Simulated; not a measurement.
## CaO (001) on ZrC(001): work function and capacitance

How does CaO (001) on ZrC(001) act as a gate dielectric or work-function layer?

Main program and level: unnamed code; plane-wave DFT, PBE-D3(BJ), built-in PAW (set soft_1); PAW set soft_1, in the first sound run; inputs show where later runs differ.

### Step 1. The structure

The cell holds 8 atoms: 4 Zr and 4 C. Its edges and angles: a = 3.401 Å, b = 3.401 Å, c = 24.921 Å, α = 90.0°, β = 90.0°, γ = 90.0°. Vacuum lies along c.

### Step 2. The bare metal

The metal alone, strained to the film's lattice, gives the work function from which the change is counted. The dipole correction removes the false field that a one-sided slab makes across the periodic vacuum, so each face gets a flat vacuum level of its own.

input.yaml

```yaml
crystal:
  lattice:
    - [3.40118362, 0.0, 0.0]
    - [0.0, 3.40118362, 0.0]
    - [0.0, 0.0, 24.920721004]
  atoms:
    - { symbol: Zr, position: [0.5, 0.5, 0.3611452493] }
    - { symbol: C, position: [0.0, 0.0, 0.3611452493] }
    - { symbol: Zr, position: [0.0, 0.0, 0.4537150831] }
    - { symbol: C, position: [0.5, 0.5, 0.4537150831] }
    - { symbol: Zr, position: [0.5, 0.5, 0.5462849169] }
    - { symbol: C, position: [0.0, 0.0, 0.5462849169] }
    - { symbol: Zr, position: [0.0, 0.0, 0.6388547507] }
    - { symbol: C, position: [0.5, 0.5, 0.6388547507] }
kpoints:
  mp_grid: { grid: [10, 10, 1] }
hamiltonian:
  xc: pbe
  dispersion: d3bj
  pseudopotentials: { kind: paw, paw: { folder: soft_1 } }
scf:
  occupations: { method: fermi_dirac, width: 0.1 }
  convergence: { dr2_threshold: 1.0e-09 }
efield:
  axis: 3
  dipole_correction: true
  ramp_position: 0.97
  ramp_width: 0.06
relax:
  f_tol: 0.01
  max_steps: 90
  constraints: [{ sites: [0, 1, 2, 3] }]
output:
  write_potential: true
  write_density: true
  volumetric_format: npy
```

The run is started by

```sh
$ dft run input.yaml --threads 4 --pin off --max-ram 8192MiB --backend cpu --events-out ev --progress --plain --runs-dir out
```

Numbers of over 12 decimals in the logs are rounded to 6 here.

What it wrote:

```text
Engine: dft, aarch64-unknown-linux-gnu
Pseudopotentials: kind: paw
Pseudopotential: Zr, paw, valence charge 12, recommended cutoff 420 eV (normal), soft_1/Zr.paw
Pseudopotential: C, paw, valence charge 4, recommended cutoff 420 eV (normal), soft_1/C.paw
Functional definition: PBE
  parameter kappa = 0.804
  parameter beta = 0.066725
  exchange = pbe_x(kappa = kappa, mu = beta*pi^2/3)
  correlation = pbe_c(beta = beta)
Crystal: 8 atoms, lattice volume = 288.284 Å³
Basis set: ecut = 420 eV, 5639 PW (Γ), exchange–correlation on 48×48×360 points (8 copies of the dense FFT grid, shifted against one another)
Bands: 40, of which v1, the nominal top of the filled ones, is band 32 counted from 1 (31 counted from 0)
Symmetry: 8 space group operations
k-points: 21 of 100
Non-local potential: Zr, projectors of the file, l = 0: 3, l = 1: 2, l = 2: 2, l = 3: 1
Non-local potential: C, projectors of the file, l = 0: 2, l = 1: 2, l = 2: 1
PAW form: soft (Blöchl's): semilocal exchange-correlation on the pseudo side does not see the compensation charge
PAW one-centre angular grid: Zr, 590 points (default); XC on 64 Gauss nodes
PAW one-centre angular grid: C, 110 points (default); XC on 64 Gauss nodes
Initial density: superposition of atomic densities (neutral atoms: chi_scale 0, normalization atom)
Initial wavefunctions: pseudopotential atomic-orbital guess
Functional: x = pbe(κ = 0.804, μ = 0.219515), c = pbe(β = 0.066725)
SCF iter   1: F=—  HF=-17756.057201 eV  |F-HF|=—  |Δ(HF+E_count)|=         —  Δρ=8.89e-2  dr2=4.46e1  ethr=3.10e-3  p=0.000 e·Å  D=7.01e-14 V/Å  ΔV_dip=-0.00 eV  dr2_dipole=5.92e-7  V_vac-E_F(+/−)=9.68/9.68 eV  ⟨swp⟩=7.3  Hψ=4165  notcnv=0  defer=1
efield: sawtooth ramp at fractional position 0.9700 (set: `efield.ramp_position`, or a place that a band, a saddle search or an elastic batch's reference lends), width 0.0600; the density the first Hamiltonian is built on has a dipole p = 0.000 e·Å; the dipole correction subtracts the counter field D = 7.01e-14 V/Å, which shifts the + side's vacuum level by -0.00 eV against the − side's; the planar-averaged density in the ramp window peaks in size at 8.4e-9 e/Å³
preconditioner: auto → LDOS  [metal: Δε(μ)=0.276 eV  Ē_g=8.086 eV  σ=0.100 eV  W_gap=0.47  n_scr=52 (ndim 8)  ℏωp=12.4 eV  f_vac=0.537  D(μ)=0.40/eV (n_scr^D=2)  β→1.0]
SCF iter   2: F=—  HF=-17853.682910 eV  |F-HF|=—  |Δ(HF+E_count)|=    9.76e1  Δρ=2.51e-1  dr2=2.32e3  ethr=3.10e-3  p=0.000 e·Å  D=9.67e-5 V/Å  ΔV_dip=-0.00 eV  dr2_dipole=2.76e-4  V_vac-E_F(+/−)=-3.03/-3.03 eV  ⟨swp⟩=18.8  Hψ=11164  notcnv=1  defer=34  recentre
SCF iter   3: F=—  HF=-17749.013260 eV  |F-HF|=—  |Δ(HF+E_count)|=    1.05e2  Δρ=3.54e-2  dr2=2.04e1  ethr=3.10e-3  p=0.000 e·Å  D=1.01e-5 V/Å  ΔV_dip=-0.00 eV  dr2_dipole=2.33e-9  V_vac-E_F(+/−)=8.45/8.45 eV  ⟨swp⟩=12.1  Hψ=6711  notcnv=1  defer=4
SCF iter   4: F=—  HF=-17747.249516 eV  |F-HF|=—  |Δ(HF+E_count)|=    1.76e0  Δρ=1.33e-2  dr2=7.28e0  ethr=3.10e-3  p=-0.001 e·Å  D=-3.91e-4 V/Å  ΔV_dip=0.01 eV  dr2_dipole=2.57e-6  V_vac-E_F(+/−)=12.62/12.65 eV  ⟨swp⟩=7.2  Hψ=2222  notcnv=0  defer=20
SCF iter   5: F=—  HF=-17746.652245 eV  |F-HF|=—  |Δ(HF+E_count)|=   5.97e-1  Δρ=7.72e-3  dr2=2.82e0  ethr=3.10e-3  p=-0.001 e·Å  D=-4.23e-4 V/Å  ΔV_dip=0.01 eV  dr2_dipole=7.85e-7  V_vac-E_F(+/−)=11.97/12.01 eV  ⟨swp⟩=6.9  Hψ=1763  notcnv=0  defer=17
SCF iter   6: F=—  HF=-17745.868273 eV  |F-HF|=—  |Δ(HF+E_count)|=   7.84e-1  Δρ=3.28e-3  dr2=4.20e-1  ethr=3.10e-3  p=-0.000 e·Å  D=-1.90e-4 V/Å  ΔV_dip=0.00 eV  dr2_dipole=1.27e-6  V_vac-E_F(+/−)=6.72/6.74 eV  ⟨swp⟩=5.6  Hψ=1598  notcnv=0  defer=11
SCF iter   7: F=—  HF=-17745.800905 eV  |F-HF|=—  |Δ(HF+E_count)|=   6.74e-2  Δρ=1.37e-3  dr2=9.58e-2  ethr=6.56e-4  p=-0.000 e·Å  D=-5.94e-5 V/Å  ΔV_dip=0.00 eV  dr2_dipole=2.90e-7  V_vac-E_F(+/−)=5.42/5.43 eV  ⟨swp⟩=4.9  Hψ=1621  notcnv=0  defer=11
SCF iter   8: F=—  HF=-17745.789238 eV  |F-HF|=—  |Δ(HF+E_count)|=   1.17e-2  Δρ=8.12e-4  dr2=5.45e-2  ethr=1.50e-4  p=-0.000 e·Å  D=-2.04e-5 V/Å  ΔV_dip=0.00 eV  dr2_dipole=1.38e-7  V_vac-E_F(+/−)=4.81/4.81 eV  ⟨swp⟩=1.6  Hψ=926  notcnv=0  defer=10
SCF iter   9: F=—  HF=-17745.780409 eV  |F-HF|=—  |Δ(HF+E_count)|=   8.83e-3  Δρ=3.80e-4  dr2=1.18e-2  ethr=8.51e-5  p=-0.000 e·Å  D=-3.44e-5 V/Å  ΔV_dip=0.00 eV  dr2_dipole=5.22e-8  V_vac-E_F(+/−)=4.20/4.20 eV  ⟨swp⟩=2.2  Hψ=982  notcnv=0  defer=10
SCF iter  10: F=—  HF=-17745.779687 eV  |F-HF|=—  |Δ(HF+E_count)|=   7.22e-4  Δρ=6.60e-5  dr2=3.32e-5  ethr=1.84e-5  p=0.000 e·Å  D=2.12e-5 V/Å  ΔV_dip=-0.00 eV  dr2_dipole=9.92e-8  V_vac-E_F(+/−)=3.70/3.70 eV  ⟨swp⟩=2.7  Hψ=1123  notcnv=0  defer=10
SCF iter  11: F=—  HF=-17745.779755 eV  |F-HF|=—  |Δ(HF+E_count)|=   6.84e-5  Δρ=4.95e-5  dr2=1.22e-5  ethr=5.19e-8  p=-0.000 e·Å  D=-1.96e-5 V/Å  ΔV_dip=0.00 eV  dr2_dipole=4.45e-8  V_vac-E_F(+/−)=3.72/3.71 eV  ⟨swp⟩=3.2  Hψ=1776  notcnv=0  defer=10
SCF iter  12: F=—  HF=-17745.779751 eV  |F-HF|=—  |Δ(HF+E_count)|=   4.32e-6  Δρ=1.37e-5  dr2=8.26e-7  ethr=1.91e-8  p=0.000 e·Å  D=2.85e-6 V/Å  ΔV_dip=-0.00 eV  dr2_dipole=1.29e-10  V_vac-E_F(+/−)=3.71/3.71 eV  ⟨swp⟩=2.1  Hψ=1160  notcnv=0  defer=10
SCF iter  13: F=—  HF=-17745.779814 eV  |F-HF|=—  |Δ(HF+E_count)|=   6.27e-5  Δρ=9.55e-6  dr2=4.98e-7  ethr=1.29e-9  p=-0.000 e·Å  D=-9.10e-6 V/Å  ΔV_dip=0.00 eV  dr2_dipole=6.29e-9  V_vac-E_F(+/−)=3.71/3.71 eV  ⟨swp⟩=2.8  Hψ=1661  notcnv=0  defer=10
SCF iter  14: F=—  HF=-17745.779814 eV  |F-HF|=—  |Δ(HF+E_count)|=   5.16e-8  Δρ=1.49e-6  dr2=7.20e-9  ethr=7.78e-10  p=0.000 e·Å  D=7.09e-7 V/Å  ΔV_dip=-0.00 eV  dr2_dipole=2.26e-11  V_vac-E_F(+/−)=3.71/3.71 eV  ⟨swp⟩=2.0  Hψ=1182  notcnv=0  defer=9
SCF iter  15: F=—  HF=-17745.779814 eV  |F-HF|=—  |Δ(HF+E_count)|=   2.41e-9  Δρ=5.87e-7  dr2=1.52e-9  ethr=1.13e-11  p=-0.000 e·Å  D=-3.95e-7 V/Å  ΔV_dip=0.00 eV  dr2_dipole=1.60e-11  V_vac-E_F(+/−)=3.71/3.71 eV  ⟨swp⟩=3.0  Hψ=1643  notcnv=0  defer=9
SCF iter  16: F=-17745.779814 eV  HF=-17745.779814 eV  |F-HF|=3.27e-10  |Δ(HF+E_count)|=   4.57e-9  Δρ=1.68e-7  dr2=6.35e-11  ethr=1.56e-12  p=0.000 e·Å  D=4.15e-8 V/Å  ΔV_dip=-0.00 eV  dr2_dipole=4.59e-18  V_vac-E_F(+/−)=3.71/3.71 eV  ⟨swp⟩=9.2  Hψ=5068  notcnv=0
SCF 1 converged in 16 iterations: F = -17745.779814 eV  dr2 = 6.35e-11
  greatest PAW one-centre occupation: 0.997 electrons in one spin orbital (limit 2), on the Zr atom at site 2 (counted from 0), in its partial waves of l = 0
relax step   1: F+E_penalty+E_count = -17745.77981365 eV  Δ(F+E_penalty+E_count) = +0.000e0 eV  max|allowed force component| = 1.153e0 eV/Å  Δτ_max = 0.0000 Å  (16 SCF iters, accepted)
[...]
SCF iter   4: F=—  HF=-17745.831350 eV  |F-HF|=—  |Δ(HF+E_count)|=   1.22e-3  Δρ=1.69e-4  dr2=1.94e-4  ethr=1.15e-5  p=-0.020 e·Å  D=-1.24e-2 V/Å  ΔV_dip=0.31 eV  dr2_dipole=2.86e-5  V_vac-E_F(+/−)=4.02/3.71 eV  ⟨swp⟩=2.0  Hψ=1171  notcnv=0  defer=8
SCF iter   5: F=—  HF=-17745.831312 eV  |F-HF|=—  |Δ(HF+E_count)|=   3.77e-5  Δρ=5.90e-5  dr2=1.41e-5  ethr=3.03e-7  p=-0.019 e·Å  D=-1.19e-2 V/Å  ΔV_dip=0.30 eV  dr2_dipole=2.53e-8  V_vac-E_F(+/−)=4.02/3.72 eV  ⟨swp⟩=3.0  Hψ=1405  notcnv=0  defer=8
SCF iter   6: F=—  HF=-17745.831337 eV  |F-HF|=—  |Δ(HF+E_count)|=   2.52e-5  Δρ=1.09e-5  dr2=1.00e-6  ethr=2.20e-8  p=-0.019 e·Å  D=-1.20e-2 V/Å  ΔV_dip=0.30 eV  dr2_dipole=1.44e-8  V_vac-E_F(+/−)=4.02/3.72 eV  ⟨swp⟩=2.0  Hψ=1176  notcnv=0  defer=8
SCF iter   7: F=—  HF=-17745.831401 eV  |F-HF|=—  |Δ(HF+E_count)|=   6.37e-5  Δρ=4.32e-6  dr2=9.72e-8  ethr=1.56e-9  p=-0.019 e·Å  D=-1.19e-2 V/Å  ΔV_dip=0.30 eV  dr2_dipole=1.68e-11  V_vac-E_F(+/−)=4.02/3.72 eV  ⟨swp⟩=2.1  Hψ=1222  notcnv=0  defer=8
SCF iter   8: F=—  HF=-17745.831401 eV  |F-HF|=—  |Δ(HF+E_count)|=   4.57e-8  Δρ=1.05e-6  dr2=3.55e-9  ethr=1.52e-10  p=-0.019 e·Å  D=-1.20e-2 V/Å  ΔV_dip=0.30 eV  dr2_dipole=1.11e-10  V_vac-E_F(+/−)=4.02/3.72 eV  ⟨swp⟩=2.0  Hψ=1196  notcnv=0  defer=8
SCF iter   9: F=-17745.831401 eV  HF=-17745.831401 eV  |F-HF|=9.68e-10  |Δ(HF+E_count)|=   1.05e-8  Δρ=3.56e-7  dr2=3.39e-10  ethr=1.56e-12  p=-0.019 e·Å  D=-1.20e-2 V/Å  ΔV_dip=0.30 eV  dr2_dipole=1.85e-12  V_vac-E_F(+/−)=4.02/3.72 eV  ⟨swp⟩=9.2  Hψ=5466  notcnv=0
SCF 3 converged in 9 iterations: F = -17745.831401 eV  dr2 = 3.39e-10
relax step   3: F+E_penalty+E_count = -17745.83140109 eV  Δ(F+E_penalty+E_count) = -5.159e-2 eV  max|allowed force component| = 8.608e-2 eV/Å  Δτ_max = 0.0868 Å  (9 SCF iters, accepted)
[...]
relax step   4: F+E_penalty+E_count = -17745.83192875 eV  Δ(F+E_penalty+E_count) = -5.277e-4 eV  max|allowed force component| = 2.879e-2 eV/Å  Δτ_max = 0.0073 Å  (7 SCF iters, accepted)
SCF iter   1: F=—  HF=-17745.831913 eV  |F-HF|=—  |Δ(HF+E_count)|=         —  Δρ=1.11e-4  dr2=7.67e-5  ethr=6.30e-7  p=-0.018 e·Å  D=-1.11e-2 V/Å  ΔV_dip=0.28 eV  dr2_dipole=1.58e-6  V_vac-E_F(+/−)=3.99/3.71 eV  ⟨swp⟩=2.3  Hψ=1494  notcnv=0  defer=8
efield: sawtooth ramp at fractional position 0.9700 (set: `efield.ramp_position`, or a place that a band, a saddle search or an elastic batch's reference lends), width 0.0600; the density the first Hamiltonian is built on has a dipole p = -0.018 e·Å; the dipole correction subtracts the counter field D = -1.11e-2 V/Å, which shifts the + side's vacuum level by +0.28 eV against the − side's; the planar-averaged density in the ramp window peaks in size at 2.0e-7 e/Å³
preconditioner: auto → LDOS  [metal: Δε(μ)=0.138 eV  Ē_g=6.519 eV  σ=0.100 eV  W_gap=0.33  n_scr=52 (ndim 8)  ℏωp=12.4 eV  f_vac=0.566  D(μ)=1.24/eV (n_scr^D=6)  β→1.0]
SCF iter   2: F=—  HF=-17745.831949 eV  |F-HF|=—  |Δ(HF+E_count)|=   3.61e-5  Δρ=1.17e-4  dr2=1.34e-4  ethr=1.20e-7  p=-0.019 e·Å  D=-1.19e-2 V/Å  ΔV_dip=0.30 eV  dr2_dipole=1.98e-6  V_vac-E_F(+/−)=4.01/3.71 eV  ⟨swp⟩=2.9  Hψ=1610  notcnv=0  defer=8
SCF iter   3: F=—  HF=-17745.831923 eV  |F-HF|=—  |Δ(HF+E_count)|=   2.65e-5  Δρ=2.24e-5  dr2=3.97e-6  ethr=1.20e-7  p=-0.018 e·Å  D=-1.14e-2 V/Å  ΔV_dip=0.29 eV  dr2_dipole=1.25e-7  V_vac-E_F(+/−)=4.00/3.71 eV  ⟨swp⟩=2.0  Hψ=1389  notcnv=0  defer=8
SCF iter   4: F=—  HF=-17745.831985 eV  |F-HF|=—  |Δ(HF+E_count)|=   6.26e-5  Δρ=4.48e-6  dr2=1.95e-7  ethr=6.20e-9  p=-0.018 e·Å  D=-1.15e-2 V/Å  ΔV_dip=0.29 eV  dr2_dipole=3.43e-9  V_vac-E_F(+/−)=4.00/3.71 eV  ⟨swp⟩=2.4  Hψ=1427  notcnv=0  defer=8
SCF iter   5: F=—  HF=-17745.831985 eV  |F-HF|=—  |Δ(HF+E_count)|=   2.15e-8  Δρ=1.51e-6  dr2=1.46e-8  ethr=3.04e-10  p=-0.018 e·Å  D=-1.15e-2 V/Å  ΔV_dip=0.29 eV  dr2_dipole=1.51e-10  V_vac-E_F(+/−)=4.00/3.71 eV  ⟨swp⟩=2.5  Hψ=1522  notcnv=0  defer=8
SCF iter   6: F=-17745.831985 eV  HF=-17745.831985 eV  |F-HF|=1.45e-9  |Δ(HF+E_count)|=   4.84e-9  Δρ=3.78e-7  dr2=6.62e-10  ethr=1.56e-12  p=-0.018 e·Å  D=-1.15e-2 V/Å  ΔV_dip=0.29 eV  dr2_dipole=4.53e-12  V_vac-E_F(+/−)=4.00/3.71 eV  ⟨swp⟩=7.0  Hψ=5709  notcnv=0
SCF 5 converged in 6 iterations: F = -17745.831985 eV  dr2 = 6.62e-10
relax step   5: F+E_penalty+E_count = -17745.83198524 eV  Δ(F+E_penalty+E_count) = -5.650e-5 eV  max|allowed force component| = 1.915e-3 eV/Å  Δτ_max = 0.0023 Å  (6 SCF iters, accepted)
NSCF: frozen V_eff on 21 k-points
the band table was solved once a step of the walk had ended and its energy, with any forces and stress, was formed, with the checks that follow a solve (4245 applications of the Hamiltonian). They found nothing against the state; the energy, forces and stress were not computed again (output.eigenvalues in the input reference)
SCF converged after 6 iterations
Free energy (F): -17745.831985 eV
Harris-Foulkes:  -17745.831985 eV  (|F-HF|=1.45e-9)
Internal energy: -17745.788866 eV  (E = F + TS)
E sigma→0 (E₀):  -17745.810425 eV
Entropy (-TS):   -0.043120 eV (-5.390 meV/atom)
Fermi energy:    2.937249 eV
Dipole field:    D = -0.011485 V/Å  (p = -0.018298 e·Å, saw-weighted, corrected)
Work function:   Φ+ = 4.0007 eV   Φ− = 3.7145 eV
Levels:          The Fermi level and band energies are counted from a zero that moves with the ramp; work functions are not
--- Per-component energies (eV) ---
  E_band       = -957.570389
  E_kinetic    = 1593.099943
  E_local      = -56806.132520  (includes V_loc(G=0)·N_el)
  E_nonlocal   = 386.811247
  E_hartree    = 27617.160597
  E_xc         = -806.266229
  E_vxc        = -962.169703  (∫ρ·V_xc dr)
  E_paw        = -12251.578043  (= ΣΔE_a)
  E_vpaw       = -403.489142  (= ΣTr[D̂ρ^β])
  E_aug_tail   = -0.000034  (compensation charges beyond the density's cutoff)
  E_efield     = 0.000105  (sawtooth field / dipole correction)
  E_vefield    = -0.013466  (∫n·V_field dr)
  E_ewald      = 22523.431096
  E_disp       = -2.315027  (pairwise vdW)
  E_smearing   = -0.043120  (= −TS)
  E_closure    = -0.000000  (closes the sum)
  Σ components = -17745.831985   (vs F -17745.831985, Δ=0.00e0)
--- Forces (eV/Å), atoms counted from 1 ---
  atom   1  Zr     0.00000000     0.00000000     1.13934653
  atom   2  C      0.00000000     0.00000000    -0.46628851
  atom   3  Zr     0.00000000     0.00000000    -0.01258080
  atom   4  C      0.00000000     0.00000000    -0.65976902
  atom   5  Zr     0.00000000     0.00000000     0.00065238
  atom   6  C      0.00000000     0.00000000    -0.00021705
  atom   7  Zr    -0.00000000     0.00000000     0.00078261
  atom   8  C      0.00000000     0.00000000    -0.00191465
  max |Σ_I F_I| component: 1.15e-5 eV/Å
--- Band table (eV; the first three rows and the last of 21) ---
  k-point 0: bands = [... 28 lower, 2.5334, 2.5334, 3.0754, 3.0759, 3.0759, 3.7536, 3.7536, 3.9553, ... 4 higher]
  k-point 1: bands = [... 28 lower, 2.1674, 2.5902, 2.7196, 3.0849, 3.0932, 3.3780, 3.7695, 4.4649, ... 4 higher]
  k-point 2: bands = [... 28 lower, 1.6094, 1.8153, 1.9721, 2.1472, 3.8329, 4.1390, 4.4166, 4.7679, ... 4 higher]
  k-point 20: bands = [... 28 lower, 2.3749, 2.3749, 2.8177, 2.8177, 2.8767, 3.0140, 4.7488, 4.7488, ... 4 higher]
--- Relaxed structure (5 steps of the walk, 4 accepted, 0 SCFs on fresh bases) ---
  F+E_penalty+E_count = -17745.83198524 eV   max|allowed force component| = 1.915e-3 eV/Å
  atoms:
    - { symbol: Zr, position: [0.500000, 0.500000, 0.361145] }
    - { symbol: C, position: [0.0, 0.0, 0.361145] }
    - { symbol: Zr, position: [0.0, 0.0, 0.453715] }
    - { symbol: C, position: [0.500000, 0.500000, 0.453715] }
    - { symbol: Zr, position: [0.500000, 0.500000, 0.545534] }
    - { symbol: C, position: [0, 0.0, 0.546740] }
    - { symbol: Zr, position: [0, 0.0, 0.635580] }
    - { symbol: C, position: [0.500000, 0.500000, 0.638534] }
```

The job ended after 37 s (4 threads of Arm Neoverse V1, shared host; peak memory 0.64 GiB).

Step by step:

| step | energy less that of the first step (eV) | largest force component (eV/Å) |
| --- | --- | --- |
| 1 | 0.0000 | 1.1532 |
| 2 | 0.0715 | 1.9331 |
| 3 | -0.0516 | 0.0861 |
| 4 | -0.0521 | 0.0288 |
| 5 | -0.0522 | 0.0019 |

Relaxation step 2 was tried and not accepted.

Forces are held to the 8 operations that the run works with; a distortion that breaks them can't arise in this run.

The atoms that moved most (Å):

| atom | dx | dy | dz | length |
| --- | --- | --- | --- | --- |
| Zr7 | 0.000 | 0.000 | -0.082 | 0.082 |
| Zr5 | 0.000 | 0.000 | -0.019 | 0.019 |
| C6 | 0.000 | 0.000 | 0.011 | 0.011 |
| C8 | 0.000 | 0.000 | -0.008 | 0.008 |

Numbers from this step:

| Property | Result |
| --- | --- |
| energy at zero smearing | -17745.8104 eV |
| work function, upper face | 4.001 eV |
| work function, lower face | 3.714 eV |
| dipole along the normal | -0.01830 e·Å |
| step between the vacuum levels | 0.2862 eV |

Running mean over 2.307 and then 2.405 Å of the planar mean; the ramp of the sawtooth is left out. Table of electron's electrostatic potential energy less the Fermi level by z:

| z (Å) | electron's electrostatic potential energy less the Fermi level (eV) |
| --- | --- |
| 3.5 | 3.71 |
| 4.0 | 3.71 |
| 4.5 | 3.71 |
| 5.0 | 3.69 |
| 5.5 | 3.63 |
| 6.0 | 3.42 |
| 6.5 | 2.73 |
| 7.0 | 1.15 |
| 7.5 | -1.13 |
| 8.0 | -3.63 |
| 8.5 | -5.98 |
| 9.0 | -7.77 |
| 9.5 | -8.64 |
| 10.0 | -8.89 |
| 10.5 | -8.95 |
| 11.0 | -8.99 |
| 11.5 | -9.03 |
| 12.0 | -9.05 |
| 12.5 | -9.06 |
| 13.0 | -9.08 |
| 13.5 | -9.12 |
| 14.0 | -9.15 |
| 14.5 | -9.13 |
| 15.0 | -9.02 |
| 15.5 | -8.56 |
| 16.0 | -7.29 |
| 16.5 | -5.19 |
| 17.0 | -2.69 |
| 17.5 | -0.173 |
| 18.0 | 1.98 |
| 18.5 | 3.29 |
| 19.0 | 3.80 |
| 19.5 | 3.94 |
| 20.0 | 3.98 |
| 20.5 | 4.00 |
| 21.0 | 4.00 |
| 21.5 | 4.00 |

The relaxation took 5 steps and lowered the energy by 0.052 eV; the largest force on the free atoms ends at 0.0019 eV/Å.

The work function of the upper face is 4.00 eV.

(Continued in part 2 of 5.)

[Logs are printed without paths, hosts, clocks, repeated set-up lines and the standing remarks that a program may print on its own settings, such as how far it seeks lower states.]

[Hosts, paths, dates, database ids (printed as entryN), source tags and the programs' standing remarks are cut or masked in the printed files.]

[Maps of the electrostatic potential energy from the program leave out the sawtooth potential of an applied field or a dipole correction, so their vacuum need not be flat; planar profiles and work functions include it.]
